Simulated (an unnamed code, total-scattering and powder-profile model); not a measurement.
**What does this PDF say?**

The sample is crystalline CdCu2S2. G(r) = 4πr[ρ(r) − ρ₀] is calculated in real space: each pair gives a Gaussian of variance (Ui + Uj)(1 − δ₂/r² + Qbroad²r²) and weight bi bj/⟨b⟩², damped by exp(−(Qdamp r)²/2) and cut at Qmax. Settings: X-ray weights (bi = Z), Uiso Cd 0.0106, Cu 0.011, S 0.0161 Å², Qmax 24 Å⁻¹, Qdamp 0.045 Å⁻¹, Qbroad 0.017 Å⁻¹, δ₂ 1 Å², r up to 20.0 Å.

```text
 0.90  -0.70   1.00  -0.78   1.10  -0.85   1.20  -0.93
 1.30  -1.01   1.40  -1.08   1.50  -1.16   1.60  -1.24
 1.70  -1.32   1.80  -1.39   1.90  -1.45   2.00  -1.42
 2.10  -1.16   2.20  -0.49   2.30   0.38   2.40   1.10
 2.50   1.61   2.60   1.84   2.70   1.44   2.80   0.30
 2.90  -0.97   3.00  -1.75   3.10  -1.68   3.20  -0.63
 3.30   0.74   3.40   1.07   3.50   0.28   3.60   0.21
 3.70   1.61   3.80   2.59   3.90   1.54   4.00  -0.50
 4.10  -1.74   4.20  -1.63   4.30  -0.23   4.40   1.81
 4.50   2.89   4.60   2.00   4.70   0.01   4.80  -1.56
 4.90  -1.94   5.00  -1.44   5.10  -1.09   5.20  -1.35
 5.30  -1.72   5.40  -1.76   5.50  -1.54   5.60  -1.14
 5.70  -0.29   5.80   1.14   5.90   2.18   6.00   1.72
 6.10   0.38   6.20  -0.08   6.30   0.76   6.40   1.72
 6.50   1.86   6.60   1.04   6.70  -0.28   6.80  -0.95
 6.90  -0.50   7.00  -0.24   7.10  -1.26   7.20  -2.50
 7.30  -2.03   7.40   0.52   7.50   3.16   7.60   3.63
 7.70   2.12   7.80   0.57   7.90   0.08   8.00   0.08
 8.10  -0.19   8.20  -0.66   8.30  -1.22   8.40  -2.10
 8.50  -2.92   8.60  -2.93   8.70  -2.10   8.80  -1.29
 8.90  -1.13   9.00  -0.87   9.10   0.49   9.20   2.04
 9.30   2.07   9.40   0.86   9.50   0.05   9.60   0.19
 9.70   0.87   9.80   2.34   9.90   4.47  10.00   5.33
10.10   3.61  10.20   0.78  10.30  -1.34  10.40  -2.61
10.50  -3.08  10.60  -2.50  10.70  -1.50  10.80  -1.15
10.90  -1.58  11.00  -2.08  11.10  -2.08  11.20  -1.64
11.30  -1.35  11.40  -1.56  11.50  -1.76  11.60  -1.22
11.70   0.42  11.80   3.13
```
(pairs of r in Å and G in Å⁻²)

**Question.** Assign the peaks at low r and give the coordination.

| maximum (Å) | G (Å⁻²) | heaviest pairs near it |
| --- | --- | --- |
| 2.60 | 1.8 | Cd–S 2.720 Å, 6 per Cd on average; Cu–S 2.306 to 2.389 Å, 4 per Cu on average; Cu–Cu 2.581 Å, 3 per Cu on average |
| 3.37 | 1.1 | Cd–Cu 3.367 Å, 6 per Cd on average |
| 3.80 | 2.6 | Cd–Cd 3.800 Å, 6 per Cd on average; Cu–Cu 3.800 Å, 6 per Cu on average; S–S 3.800 Å, 6 per S on average |

Weights bi bj/⟨b⟩² an atom pair: Cd–Cd 3.02, Cd–Cu 1.83, Cd–S 1.01, Cu–Cu 1.10, Cu–S 0.61, S–S 0.34.

Below the shortest distance G follows −4πρ₀r with ρ₀ = 0.0618 Å⁻³, a slope of -0.777 Å⁻³. The cut at Qmax adds ripples of period 2π/Qmax = 0.26 Å.

The structure:

Space group P-3m1 (no. 164), a = 3.7996 Å, c = 6.4678 Å.

```
site  atom    x    y       z
  1a    Cd    0    0       0
  2d    Cu  1/3  2/3  0.3949
  2d     S  1/3  2/3  0.7515
```

A made-up structure: cell and coordinates come from a PBEsol relaxation of a made-up starting structure.

Measured cost: 24 s on 4 threads of Arm Neoverse V2, shared host (unnamed code, cell relaxation, PBEsol, spin-polarised, CdCu2S2, 5 atoms, k-mesh 8×8×4, cutoff 420 eV).

[Logs are printed without paths, hosts, clocks, repeated set-up lines and the standing remarks that a program may print on its own settings, such as how far it seeks lower states.]

[A formula made up here can match a known compound.]
